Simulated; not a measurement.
# The 2H-MoSSe bilayer (2H stacking) between two gates, part 2 of 2

Aim: charge, voltage and capacitance of the 2H-MoSSe bilayer (2H stacking) in a field-effect set-up.

Plane-wave DFT, PBE-D3(BJ), built-in PAW.

So far, potential beyond the upper barrier and gate, less the barrier, from the Fermi level (eV): step 3 (gated layer, added electrons 0) 5.43; step 4 (gated layer, added electrons -1×10¹³ per cm²) 6.28; step 8 (gated layer, added electrons -11×10¹³ per cm²) 11.0.

**10. Gated layer, added electrons 6×10¹³ per cm² (continued)**

The density of states has structure finer than the step of the table below, so its rows give means over 0.1 eV, whole bins alone (the curve runs from -3 to 1.66 eV). Peaks (eV: height): -2.94: 7.87, -2.71: 8.48, -2.25: 7.68, 0.73: 12.8, 0.92: 9.61, 1.08: 10.3, 1.27: 13.9.

Density of states against energy, zero at the Fermi level; means over each step:

| energy (eV) | density of states (states/eV a cell) |
| --- | --- |
| -2.9 | 6.43 |
| -2.8 | 6.18 |
| -2.7 | 6.39 |
| -2.6 | 3.48 |
| -2.5 | 3.66 |
| -2.4 | 4.50 |
| -2.3 | 5.94 |
| -2.2 | 4.58 |
| -2.1 | 4.16 |
| -2.0 | 4.38 |
| -1.9 | 5.90 |
| -1.8 | 4.74 |
| -1.7 | 3.99 |
| -1.6 | 3.32 |
| -1.5 | 1.87 |
| -1.4 | 1.27 |
| -1.3 | 0.916 |
| -1.2 | 0.374 |
| -1.1 | 0.366 |
| -1.0 | 0.156 |
| -0.9 | 0 |
| -0.8 | 0 |
| -0.7 | 0 |
| -0.6 | 0 |
| -0.5 | 0 |
| -0.4 | 0 |
| -0.3 | 0 |
| -0.2 | 0 |
| -0.1 | 0 |
| 0.0 | 1.23 |
| 0.1 | 2.36 |
| 0.2 | 3.37 |
| 0.3 | 4.03 |
| 0.4 | 3.02 |
| 0.5 | 4.54 |
| 0.6 | 5.39 |
| 0.7 | 8.06 |
| 0.8 | 8.63 |
| 0.9 | 7.79 |
| 1.0 | 5.19 |
| 1.1 | 8.58 |
| 1.2 | 7.29 |
| 1.3 | 10.1 |
| 1.4 | 7.38 |
| 1.5 | 5.26 |
| 1.6 | 4.87 |

Against the uncharged case this takes +3.18 V.

**11. The series together**

This step: plane-wave DFT, PBE-D3(BJ), built-in PAW; charging by gates.

The potential behind each gate is read from every run and counted from the uncharged case.

Voltage on the gate against the layer's Fermi level, from the uncharged case, mean of the two gates. The gate voltage by added electrons:

| added electrons (10¹³ per cm²) | gate voltage (V) |
| --- | --- |
| -11.00 | -5.65 |
| -7.00 | -3.74 |
| -4.00 | -2.31 |
| -2.00 | -1.35 |
| -1.00 | -0.869 |
| 0.00 | 0 |
| 2.00 | 1.34 |
| 6.00 | 3.18 |

Charge step over voltage step between neighbouring densities. Total capacitance against added electrons:

| added electrons (10¹³ per cm²) | total capacitance (µF/cm²) |
| --- | --- |
| -9.00 | 3.35 |
| -5.50 | 3.35 |
| -3.00 | 3.35 |
| -1.50 | 3.31 |
| -0.50 | 1.84 |
| 1.00 | 2.38 |
| 4.00 | 3.50 |

By hand: 10¹³ electrons per cm² are 0.001 e/Å², which by Gauss's law end a field of 0.181 V/Å. At 11×10¹³ holes per cm², shared by two gates, the field towards a gate is 0.995 V/Å, which over the 6 Å from the outer atoms would drop 5.97 V; the run needs 5.65 V.

**12. Varying the input**

This step: plane-wave DFT, PBE-D3(BJ), built-in PAW.

A run with a changed input: it repeats the earlier run at -1 × 10¹³ added electrons per cm² with kpoints.mp_grid.grid from [54, 54, 1] to [81, 81, 1], kpoints.mp_grid.shift to [0.5, 0.5, 0.0] and scf.algorithm to density_mixing.

The input, input.yaml:

```yaml
crystal:
  lattice:
    - [3.2145087501, 0.0, 0.0]
    - [-1.607254375, 2.7838462382, 0.0]
    - [0.0, 0.0, 49.257430057]
  atoms:
    - { symbol: Se, position: [0.3333333333, 0.6666666667, 0.4039999646] }
    - { symbol: Mo, position: [0.0, 0.0, 0.4387052226] }
    - { symbol: S, position: [0.3333333333, 0.6666666667, 0.4698222568] }
    - { symbol: Se, position: [0.0, 0.0, 0.5301638119] }
    - { symbol: Mo, position: [0.3333333333, 0.6666666667, 0.5648582029] }
    - { symbol: S, position: [0.0, 0.0, 0.5960000354] }
  periodic: [true, true, false]
  symmetry: { detect: true }
total_charge: 0.008948
kpoints:
  mp_grid: { grid: [81, 81, 1], shift: [0.5, 0.5, 0.0] }
hamiltonian:
  xc: pbe
  dispersion: d3bj
scf:
  occupations: { method: fermi_dirac, width: 0.02585 }
  convergence: { dr2_threshold: 1.0e-10 }
  algorithm: density_mixing
output:
  forces: true
  eigenvalues: true
  write_potential: true
  write_density: true
  volumetric_format: npy
external_charges:
  - { charge: 0, barrier: 10, axis: 3, height: 33.857, sigma: 0.25 }
  - { charge: -0.004474, axis: 3, height: 35.357, sigma: 0.5 }
  - { charge: 0, barrier: 10, axis: 3, height: 15.4, sigma: 0.25 }
  - { charge: -0.004474, axis: 3, height: 13.9, sigma: 0.5 }
```

Command:

```bash
> dft run input.yaml --threads 8 --pin off --max-ram 12288MiB --backend cpu --events-out ev --progress --plain --runs-dir out
```

The job ended after 15 min (8 threads of Intel Xeon Platinum 8375C at 2.90GHz (Ice Lake), shared host; peak memory 12 GiB).

This step gave:

```yaml
energy_at_zero_smearing: -22661.2168 eV
potential_beyond_the_upper_barrier_and_gate_less_the_barrier_from_the_fermi_level: 6.284 eV
```

| quantity | this run | earlier run | difference |
| --- | --- | --- | --- |
| potential beyond the upper barrier and gate, less the barrier, from the Fermi level (eV) | 6.284 | 6.284 | -3.2e-5 |

Nothing in the table moves by 0.01 in its unit. The run took 20 SCF cycles against 19.

**13. A changed input**

Another changed input: it repeats the earlier run at -1 × 10¹³ added electrons per cm² with kpoints.mp_grid.grid from [54, 54, 1] to [43, 43, 1].

Edit input.yaml of step 12 so:

```diff
@@ -16,3 +16,3 @@
 kpoints:
-  mp_grid: { grid: [81, 81, 1], shift: [0.5, 0.5, 0.0] }
+  mp_grid: { grid: [43, 43, 1] }
 hamiltonian:
@@ -23,3 +23,2 @@
   convergence: { dr2_threshold: 1.0e-10 }
-  algorithm: density_mixing
 output:
```

Run time: 1.8 min. Hardware: 8 threads; peak memory 2.8 GiB; 14 min of CPU time.

| quantity | this run | earlier run | difference |
| --- | --- | --- | --- |
| potential beyond the upper barrier and gate, less the barrier, from the Fermi level (eV) | 6.284 | 6.284 | -3.2e-5 |

Nothing in the table moves by 0.01 in its unit.

The change did no harm here.

**14. Results**

| Item | Value |
| --- | --- |
| gap with uncharged gates | 0.862 eV |
| gate voltage at 11×10¹³ holes per cm² | -5.65 V |
| gate voltage at 6×10¹³ electrons per cm² | +3.18 V |
| total capacitance near 9×10¹³ holes per cm² | 3.35 µF/cm² |

Putting 11×10¹³ holes per cm² on the layer takes -5.65 V on the gates; how far the Fermi level moves against the bands is taken for single layers without spin and with an even electron count alone. Between the first holes and the first electrons the voltage runs over 2.21 V: the drop across the plates for that charge, plus the way of the Fermi level through the region of the 0.86 eV gap. The zero of the voltage lies where the smearing puts the uncharged Fermi level. Plates 6 Å apart on both sides would give 2.95 µF/cm² in vacuum; the computed total runs from 1.8 to 3.50 µF/cm². A value over that of the plates means that the screening charge has its centre outside the outer atoms; a low density of states works the other way. Few carriers sample few k-points, so the slopes at the lowest densities depend on the mesh and on the temperature. The gates are charged sheets behind model barriers, not atoms. Spin-orbit coupling is left out, which matters for the bands of elements this heavy.

[Logs are printed without paths, hosts, clocks, repeated set-up lines and the standing remarks that a program may print on its own settings, such as how far it seeks lower states.]

[Hosts, paths, dates, database ids (printed as entryN), source tags and the programs' standing remarks are cut or masked in the printed files.]

[Maps of the electrostatic potential energy from the program leave out the sawtooth potential of an applied field or a dipole correction, so their vacuum need not be flat; planar profiles and work functions include it.]
